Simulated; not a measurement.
## CsH (rocksalt (001) film, 2 layers): the gap up the ladder of methods

Aim: the gap of CsH (rocksalt (001) film, 2 layers) at several levels of theory on one structure, with the time that each takes.

Program: an electronic-structure code. Level of theory: density functionals, hybrids and G0W0, plane waves, PAW. Results are calculated unless marked as measured.

## 1. Starting point

The cell holds 4 atoms: 2 Cs and 2 H. Its edges and angles: a = 4.509 Å, b = 4.509 Å, c = 29.300 Å, α = 90.0°, β = 90.0°, γ = 90.0°. It derives from CsH. Vacuum lies along c.

The structure was relaxed with LDA (ions only). The runs that relaxed it are not among those shown. Spin-orbit coupling is left out unless a step names it. The default PAW set here is soft_2. Its files were made with PBE. The Coulomb interaction is cut off across the vacuum.

## 2. LDA on the 4×4×1 mesh

Levels along a band path, at the cheap level, show where the edges lie and whether the meshes to come will hold them.

This step: DFT, LDA, plane waves, PAW.

Input file input.yaml:

```yaml
crystal:
  lattice:
    - [4.5085128368, 0.0, 0.0]
    - [0.0, 4.5085128368, 0.0]
    - [0.0, 0.0, 29.3]
  atoms:
    - { symbol: Cs, position: [0.0, 0.0, 0.4478835981] }
    - { symbol: H, position: [0.5, 0.5, 0.4520968075] }
    - { symbol: Cs, position: [0.5, 0.5, 0.5521164019] }
    - { symbol: H, position: [0.0, 0.0, 0.5479031925] }
  periodic: [true, true, false]
kpoints:
  mp_grid: { grid: [4, 4, 1] }
  band_path:
    path: [[0, 0, 0], [0.5, 0, 0], [0.5, 0.5, 0], [0, 0.5, 0], [0, 0, 0]]
    npoints: 10
hamiltonian:
  xc: lda
scf:
  occupations: { method: fermi_dirac, width: 0.02 }
  n_extra_bands: 5
output:
  eigenvalues: true
  forces: true
  stress: true
  write_density: true
  write_potential: true
  elf: true
  volumetric_format: npy
```

Run with:

```console
dft run input.yaml --threads 4 --pin off --max-ram 17510MiB --backend cpu --events-out ev --progress --plain --runs-dir out
```

Numbers of over 12 decimals in the logs are rounded to 6 here.

Output:

```text
scf.n_extra_bands = 5 over 10 filled bands (N_el = 20.0): the run solves 15 bands
Engine: dft, aarch64-unknown-linux-gnu
Pseudopotentials: kind: paw
Pseudopotential: Cs, paw, valence charge 9, recommended cutoff 420 eV (normal), Cs.paw
Pseudopotential: H, paw, valence charge 1, recommended cutoff 420 eV (normal), H.paw
Functional definition: SPW92
  exchange = slater_x
  correlation = pw_c
Crystal: 4 atoms, lattice volume = 595.572 Å³
Basis set: ecut = 420 eV, 11681 PW (Γ)
Bands: 15, of which v1, the nominal top of the filled ones, is band 10 counted from 1 (9 counted from 0)
Symmetry: 16 space group operations
Space group: P4/nmm (ITA 129), of the structure as read, at distance tolerance 8.4e-5 Å
k-points: 6 of 16
Non-local potential: Cs, projectors of the file, l = 0: 3, l = 1: 2, l = 2: 2, l = 3: 2
Non-local potential: H, projectors of the file, l = 0: 2, l = 1: 1
PAW form: soft (Blöchl's): semilocal exchange-correlation on the pseudo side does not see the compensation charge
PAW frozen core: Cs, regenerated for the run's functional, and the local potential with it (the file was generated under x = pbe(κ = 0.804, μ = 0.219515), c = pbe(β = 0.066725))
PAW one-centre angular grid: Cs, 194 points (default); XC on 64 Gauss nodes
PAW one-centre angular grid: H, 110 points (default); XC on 64 Gauss nodes
Initial density: superposition of atomic densities (neutral atoms: chi_scale 0, normalization atom), corrected by the library's trained network
Initial wavefunctions: pseudopotential atomic-orbital guess
Functional: x = slater, c = lda
SCF iter   1: F=—  HF=-11041.447649 eV  |F-HF|=—  |Δ(HF+E_count)|=         —  Δρ=3.44e-3  dr2=7.70e-2  ethr=1.77e-3  ⟨swp⟩=13.7  Hψ=893  notcnv=0
preconditioner: auto → Resta (q_TF=auto, 1.550 Å⁻¹)  ε∞=1.4  [insulator: Δε(μ)=2.342 eV  Ē_g=9.945 eV  σ=0.020 eV  W_gap=1.00  n_scr=42 (ndim 8)  ℏωp=6.1 eV  f_vac=0.742  D(μ)=0.00/eV (n_scr^D=0)  ε∞_Penn≈1.4  vacuum switching on, ρ_ref=7.2e-3 e/Å³]
SCF iter   2: F=—  HF=-11041.422358 eV  |F-HF|=—  |Δ(HF+E_count)|=   2.53e-2  Δρ=7.65e-4  dr2=2.85e-3  ethr=3.85e-4  ⟨swp⟩=2.2  Hψ=171  notcnv=0  defer=4
SCF iter   3: F=—  HF=-11041.422490 eV  |F-HF|=—  |Δ(HF+E_count)|=   1.33e-4  Δρ=2.08e-4  dr2=2.59e-4  ethr=1.43e-5  ⟨swp⟩=3.2  Hψ=183  notcnv=0  defer=6
SCF iter   4: F=—  HF=-11041.422830 eV  |F-HF|=—  |Δ(HF+E_count)|=   3.40e-4  Δρ=6.70e-5  dr2=4.05e-5  ethr=1.30e-6  ⟨swp⟩=3.8  Hψ=205  notcnv=0  defer=6
SCF iter   5: F=—  HF=-11041.422838 eV  |F-HF|=—  |Δ(HF+E_count)|=   7.84e-6  Δρ=1.84e-5  dr2=2.70e-6  ethr=2.02e-7  ⟨swp⟩=2.0  Hψ=147  notcnv=0  defer=6
SCF iter   6: F=—  HF=-11041.422837 eV  |F-HF|=—  |Δ(HF+E_count)|=   8.62e-7  Δρ=7.65e-6  dr2=4.96e-7  ethr=1.35e-8  ⟨swp⟩=2.8  Hψ=163  notcnv=0  defer=6
SCF iter   7: F=-11041.422837 eV  HF=-11041.422837 eV  |F-HF|=2.71e-9  |Δ(HF+E_count)|=   1.19e-7  Δρ=7.01e-7  dr2=3.63e-9  ethr=5.00e-10  ⟨swp⟩=21.3  Hψ=889  notcnv=0
SCF 1 converged in 7 iterations: F = -11041.422837 eV  dr2 = 3.63e-9
[...]
NSCF: frozen V_eff on 41 k-points
WARN: The output density's exchange-correlation potential varies sharply where the density is thin. Do not read a vacuum level from v_tot or v_xc, or from such a field of the output density. On a cell that repeats whose density bears no net charge and no dipole along the vacuum's axis use v_es (v_loc + v_h of the components); under efield.dipole_correction with no amplitude use v_es + v_field, which holds any externa [...]
SCF converged after 7 iterations
Free energy (F): -11041.422837 eV
Harris-Foulkes:  -11041.422837 eV  (|F-HF|=2.71e-9)
Internal energy: -11041.422837 eV  (E = F + TS)
E sigma→0 (E₀):  -11041.422837 eV
Fermi energy:    -2.117649 eV
--- Per-component energies (eV) ---
  E_band       = -253.929954
  E_kinetic    = 309.154319
  E_local      = -10289.623432  (includes V_loc(G=0)·N_el)
  E_nonlocal   = 67.528959
  E_hartree    = 4990.562500
  E_xc         = -362.142385
  E_vxc        = -274.798629  (∫ρ·V_xc dr)
  E_paw        = -9806.546160  (= ΣΔE_a)
  E_vpaw       = -47.315641  (= ΣTr[D̂ρ^β])
  E_aug_tail   = -0.002021  (compensation charges beyond the density's cutoff)
  E_ewald      = 4049.104272
  E_core_change = 0.541113  (= ΣΔE_core)
  E_smearing   = -0.000000  (= −TS)
  E_closure    = -0.000000  (closes the sum)
  Σ components = -11041.422837   (vs F -11041.422837, Δ=0.00e0)
--- Forces (eV/Å), atoms counted from 1 ---
  atom   1  Cs     0.00000000     0.00000000     0.00310356
  atom   2  H     -0.00000000     0.00000000     0.00613457
  atom   3  Cs     0.00000000     0.00000000    -0.00310356
  atom   4  H     -0.00000000     0.00000000    -0.00613457
  max |Σ_I F_I| component: 3.16e-30 eV/Å
--- 2D stress c σ (N/m, compression-positive) ---
       -1.119267       0.000000       0.000000
        0.000000      -1.119267       0.000000
        0.000000       0.000000       0.000000
  P = ½ c Tr σ = -1.1193 N/m
--- Band table (eV; the first three rows and the last of 6) ---
  k-point 0: bands = [... 6 lower, -11.2863, -11.2863, -4.6877, -4.2786, -0.8594 (-0.8601°), -0.5467 (-0.5499°), -0.0495 (-0.0494°), 0.4873, ... 1 higher]
  k-point 1: bands = [... 6 lower, -11.4133, -11.2895, -4.1391, -3.8350, -0.7472 (-0.7473°), -0.2030 (-0.2047°), 0.1848 (0.1815°), 0.4342, ... 1 higher]
  k-point 2: bands = [... 6 lower, -11.3294, -11.3294, -3.3991, -3.3991, -0.8029, -0.8029, 0.4415, 0.4415, ... 1 higher]
  k-point 5: bands = [... 6 lower, -11.6009, -11.6009, -4.1320, -4.1320, 0.1356, 0.1356, 1.4772, 1.4772, ... 1 higher]
  ° read free of the cell's end (the report's vacuum.weakly_bound_levels)
```

Elapsed: 4.6 s, on 4 threads of Arm Neoverse V2, shared host; peak memory 0.71 GiB.

Reading the cycles: dr2 is the Hartree energy of the density residual (eV), the measure of convergence; HF is the Harris–Foulkes estimate of the energy, which meets the free energy F at convergence.

Numbers from this step:

```yaml
filled_bands: 10
gap: 2.530 eV
valence_top_at: k = (0.450, 0.000, 0.000)
conduction_bottom_at: k = (0.450, 0.000, 0.000)
least_direct_gap: 2.530 eV
cell_height: 29.30 Å
thickness_between_outer_atoms: 3.054 Å
ionisation_potential_top_face: 3.392 eV
electron_affinity_top_face: 0.8619 eV
```

The gap is direct, at (0.450, 0.000, 0.000).

## 3. LDA+SOC on the 4×4×1 mesh

Spin-orbit coupling can split or shift the edges; a non-collinear run measures by how much.

This step: DFT, LDA with spin-orbit coupling, plane waves, PAW.

input.yaml, the sections that differ from step 2:

```yaml
kpoints:
  mp_grid: { grid: [4, 4, 1] }
  band_path:
    path:
      - [0.0, 0.0, 0.0]
      - [0.5, 0.0, 0.0]
      - [0.5, 0.5, 0.0]
      - [0.0, 0.5, 0.0]
      - [0.45, 0.0, 0.0]
    npoints: 1
scf:
  occupations: { method: fixed }
  n_extra_bands: 10
magnetization:
  noncollinear: true
  spin_orbit: true
output:
  eigenvalues: true
  forces: true
  stress: true
# crystal, hamiltonian: as in step 2
```

Output:

```text
[...]
non-collinear run that drives no moment, with spin-orbit: no starting moment large enough to seed its density (crystal.atoms[].spin), no starting occupations that ask for one, no magnetisation constraint and no magnetic field, so the semilocal B_xc is pinned to zero
Crystal: 4 atoms, lattice volume = 595.572 Å³
Basis set: ecut = 420 eV, 11681 PW (Γ)
Bands: 30, of which v1, the nominal top of the filled ones, is band 20 counted from 1 (19 counted from 0)
Symmetry: 16 space group operations + 16 with time reversal
[...]
k-points: 6 of 16
Projection manifold: j_resolved (fully-relativistic pseudo-atomic orbitals)
[...]
atom   3  Cs     0.00000000     0.00000000    -0.00353991
  atom   4  H      0.00000000     0.00000000    -0.00670180
  max |Σ_I F_I| component: 8.67e-19 eV/Å
--- 2D stress c σ (N/m, compression-positive) ---
       -1.124842       0.000000       0.000000
        0.000000      -1.124842       0.000000
        0.000000       0.000000       0.000000
  P = ½ c Tr σ = -1.1248 N/m
--- Band table (eV; the first three rows and the last of 6) ---
  k-point 0: bands = [... 16 lower, -4.6889, -4.6889, -4.2806, -4.2806, -0.8621 (-0.8628°), -0.8621 (-0.8628°), -0.5502 (-0.5533°), -0.5502 (-0.5533°), ... 6 higher]
  k-point 1: bands = [... 16 lower, -4.1394, -4.1394, -3.8370, -3.8370, -0.7496 (-0.7497°), -0.7496 (-0.7497°), -0.2086 (-0.2103°), -0.2086 (-0.2103°), ... 6 higher]
  k-point 2: bands = [... 16 lower, -3.4006, -3.4006, -3.4006, -3.4006, -0.8043, -0.8043, -0.8043, -0.8043, ... 6 higher]
  k-point 5: bands = [... 16 lower, -4.1351, -4.1351, -4.1351, -4.1351, 0.1325, 0.1325, 0.1325, 0.1325, ... 6 higher]
  ° read free of the cell's end (the report's vacuum.weakly_bound_levels)
[key lines of the parts left out:]
SCF converged after 8 iterations
Magnetization: |M| = 0.0000 μB,  M = (+0.0000, +0.0000, +0.0000) μB
Free energy (F): -11049.627605 eV
Fermi energy:    -3.400635 eV
```

It took 14 s on 4 threads; peak memory 1.6 GiB.

This step gave:

| Property | Result |
| --- | --- |
| gap | 2.531 eV |
| valence top at | k = (0.450, 0.000, 0.000) |
| conduction bottom at | k = (0.450, 0.000, 0.000) |
| least direct gap | 2.531 eV |
| cell height | 29.30 Å |
| thickness between outer atoms | 3.054 Å |
| ionisation potential (top face) | 3.394 eV |
| electron affinity (top face) | 0.8634 eV |

The gap is that of LDA.

## 4. HSE06 on the 4×4×1 mesh

HSE06 mixes in a quarter of exact exchange at short range. Exchange couples all pairs of k points, which makes a full band path dear, so levels are read on the mesh and at chosen points.

This step: DFT, HSE06, plane waves, PAW.

Edit input.yaml of step 3 so:

```diff
@@ -22,12 +22,7 @@
 hamiltonian:
-  xc: lda
+  xc: hse06
 scf:
   occupations: { method: fixed }
-  n_extra_bands: 10
-magnetization:
-  noncollinear: true
-  spin_orbit: true
+  n_extra_bands: 5
 output:
   eigenvalues: true
-  forces: true
-  stress: true
```

Output:

```text
[...]
davidson cushion auto → on  (no smearing: the cushion is to keep the highest requested band from converging to the state above it; pin scf.eigensolver.cushion to override)
Crystal: 4 atoms, lattice volume = 595.572 Å³
Basis set: ecut = 420 eV, 11681 PW (Γ)
Bands: 15, of which v1, the nominal top of the filled ones, is band 10 counted from 1 (9 counted from 0)
[... 1 set-up line as in the run before ...]
[...]
k-points: 6 of 16
[...]
k-point 0: bands = [... 6 lower, -12.1018, -12.1018, -5.0032, -4.6661, -0.5913, -0.3789, 0.5842, 0.6918, ... 1 higher]
  k-point 1: bands = [... 6 lower, -12.2287, -12.1052, -4.4623, -4.2218, -0.3200, 0.0125, 0.8194, 1.1019, ... 1 higher]
  k-point 2: bands = [... 6 lower, -12.1453, -12.1453, -3.7924, -3.7924, -0.0110, -0.0110, 0.9820, 0.9820, ... 1 higher]
  k-point 5: bands = [... 6 lower, -12.4135, -12.4135, -4.5401, -4.5401, 0.9945, 0.9945, 2.1122, 2.1122, ... 1 higher]
  the weakly bound empty levels are not read free of the cell's end (exact_exchange)
[key lines of the parts left out:]
Free energy (F): -11383.694196 eV
Fermi energy:    -3.792413 eV
```

Elapsed: 62 s, on 4 threads; peak memory 2 GiB; 3.8 min of CPU time.

Numbers from this step:

```
gap                             : 3.201 eV
valence top at                  : X
conduction bottom at            : Γ
least direct gap                : 3.694 eV
ionisation potential (top face) : 3.792 eV
electron affinity (top face)    : 0.5912 eV
```

The gap stands +0.67 eV against LDA, and the conduction bottom moves to Γ.

## 5. G0W0@LDA, 4×4×1 mesh, 408 empty bands, screening to 45 eV

G0W0 replaces the xc potential by the self-energy, built once from these orbitals. Only a window of levels is corrected, while the sums run over the empty bands that the input names.

This step: G0W0 on LDA, plane waves, PAW.

Input file input.yaml:

```yaml
crystal:
  lattice:
    - [4.5085128368, 0.0, 0.0]
    - [0.0, 4.5085128368, 0.0]
    - [0.0, 0.0, 29.3]
  atoms:
    - { symbol: Cs, position: [0.0, 0.0, 0.4478835981] }
    - { symbol: H, position: [0.5, 0.5, 0.4520968075] }
    - { symbol: Cs, position: [0.5, 0.5, 0.5521164019] }
    - { symbol: H, position: [0.0, 0.0, 0.5479031925] }
  periodic: [true, true, false]
kpoints:
  mp_grid: { grid: [4, 4, 1] }
hamiltonian:
  xc: lda
scf:
  occupations: { method: fixed }
  convergence: { dr2_threshold: 1.0e-10 }
gw:
  n_empty_bands: 408
  ecut_chi: 45.0
  qp_bands: [v2, c2]
  qp_kpoints: band_edges
  screening: { model: contour_deformation }
```

Output:

```text
[...]
Crystal: 4 atoms, lattice volume = 595.572 Å³
Basis set: ecut = 420 eV, 11681 PW (Γ)
Bands: 14, of which v1, the nominal top of the filled ones, is band 10 counted from 1 (9 counted from 0)
[... 1 set-up line as in the run before ...]
[...]
k-points: 6 of 16
[...]
2     9     -3.3991   -13.6934     1.9078   -10.4682  0.7533    -4.7815    -4.7166  root
[...]
4     9     -3.7886   -13.2478     2.0145    -9.9055  0.7429    -5.1953    -5.1164  root
     4    10     -3.7886   -13.2478     2.0145    -9.9055  0.7429    -5.1953    -5.1164  root
     4    11     -0.1384    -3.2918    -2.6741    -7.2793  0.8284     1.2297     1.1750  root
     4    12     -0.1384    -3.2918    -2.6741    -7.2793  0.8284     1.2297     1.1750  root
[key lines of the parts left out:]
SCF converged after 9 iterations
Free energy (F): -11041.422837 eV
Fermi energy:    -3.399089 eV
```

Run time: 82 s. Hardware: 4 threads; peak memory 3.3 GiB; 5.2 min of CPU time.

This step gave:

| Item | Value |
| --- | --- |
| bands summed | 418 |
| plane waves in the screening matrix | 437 |
| G0W0 gap on the mesh | 4.572 eV |
| k of the valence top | 0, -0.5, 0 |
| k of the conduction bottom | 0, 0, 0 |
| starting gap on the mesh | 2.540 eV |
| least direct G0W0 gap on the computed points | 5.186 eV |

The gap on the mesh goes from 2.54 eV to 4.57 eV, a correction of +2.03 eV. Between the two edge states, bare exchange in place of the xc potential would open the gap by 5.28 eV, and correlation takes back 3.25 eV.

## 6. The ladder

Times are wall times on 4 threads of Arm Neoverse V2, shared host, good to a factor of about two. G0W0 rows are gaps on the mesh, lowered by the amount that the mesh misses the start's edges, a rough step that assumes the same correction there, and left as they are where G0W0 moved an edge. Each GW time includes its own self-consistent start, and the row with a band path holds that path's cost.

| level | mesh | empty bands, cutoff | gap (eV) | least direct gap (eV) | time |
| --- | --- | --- | --- | --- | --- |
| LDA | 4×4×1 | - | 2.53 | 2.53 | 4.6 s |
| LDA+SOC | 4×4×1 | - | 2.53 | 2.53 | 14 s |
| HSE06 | 4×4×1 | - | 3.20 | 3.69 | 62 s |
| G0W0@LDA | 4×4×1 | 408, 45 eV | 4.56 | - | 82 s |

## 7. Summary of results

| Item | Value |
| --- | --- |
| LDA | 2.53 eV |
| LDA+SOC | 2.53 eV |
| HSE06 | 3.20 eV |
| G0W0@LDA | 4.56 eV (418 bands) |
| how G0W0 is read | gap on the mesh, lowered by the amount that the mesh misses the start's edges, a rough step that assumes the same correction there |
| known limits | not at the basis limit; coarse mesh for a sheet; no spin-orbit coupling |

In words: No functional comes within 0.25 eV of G0W0@LDA. Of the functionals, HSE06 lies nearest G0W0@LDA (−1.36 eV). Spin-orbit coupling changes the LDA gap by +0.0004 eV; only rows marked SOC hold it. Bands and cutoff are finite, so the gap is not at the basis limit. The miss can reach some tenths of an eV and take either sign; the mesh is an error of its own. In a film the band edges may be surface states, so its gap need not approach the bulk's. At these cutoffs the gaps of films stand short of the band limit, often by tenths of an eV, while the trend with thickness is less touched. The mesh in the plane is coarse for a sheet; gap and any exciton binding can still move on denser ones.

[Paths, hosts, dates, memory and timing lines, banners, echoed tables and standing remarks are left out of the program output.]

[Logs are printed without paths, hosts, clocks, repeated set-up lines and the standing remarks that a program may print on its own settings, such as how far it seeks lower states.]

[Runs of the session that timed out or met a known fault of the program may be left out.]

[Cells called generated may have been cut or substituted from an entry of the Crystallography Open Database or the Materials Project.]

[Hosts, paths, dates, database ids (printed as entryN), source tags and the programs' standing remarks are cut or masked in the printed files.]
